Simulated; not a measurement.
Records of electronic-structure calculations.

**How much does Cd in W(100), 2x2 scatter?**

The cell holds 72 atoms: 71 W and 1 Cd. Cell: a = 6.330 Å, b = 6.330 Å, c = 28.483 Å, α = 90.0°, β = 90.0°, γ = 90.0°. It derives from W. Regions: lead, 40 atoms (40 W); scattering region, 32 atoms (31 W and 1 Cd). The structure is stacked along c, and the current runs across the ab planes.

* method: plane-wave DFT, PBE, PAW files; ballistic transport by layer matching (Landauer), zero bias; PAW set soft_1 (and 1 further level or step)
* program: unnamed code
* settings of one run: cutoff 420 eV, 4×4×1 k-mesh, Fermi-Dirac occupations, smearing width 0.1 eV, face W(100), defect Cd, site substitutional, lateral cell 2x2, PAW set soft 1
* cost: 1 run, 6.6 min in all on 4 threads of Arm Neoverse V2, shared host (the runs of this entry)
* notes: Spin-orbit coupling is left out, which matters for W.
* share of channels that pass, rigid: 0.604
* area resistance, rigid: 0.651 fΩ m²
* resistivity per at.% from the area resistance, times 3/4, rigid: 12.3 µΩ cm

The plane of defects adds 0.65 fΩ m². Scaled to one atomic per cent that is 16 µΩ cm as it stands and 12 with the factor 3/4 for isotropic scattering on a spherical Fermi surface; with the reflection in place of the resistance taken as linear in the density it would be 7.5. These are rough estimates of the dilute value, not bounds. One Cd in each 2x2 cell reflects 40 % of the lead's channels.

[Hosts, paths, dates, database ids (printed as entryN), source tags and the programs' standing remarks are cut or masked in the printed files.]
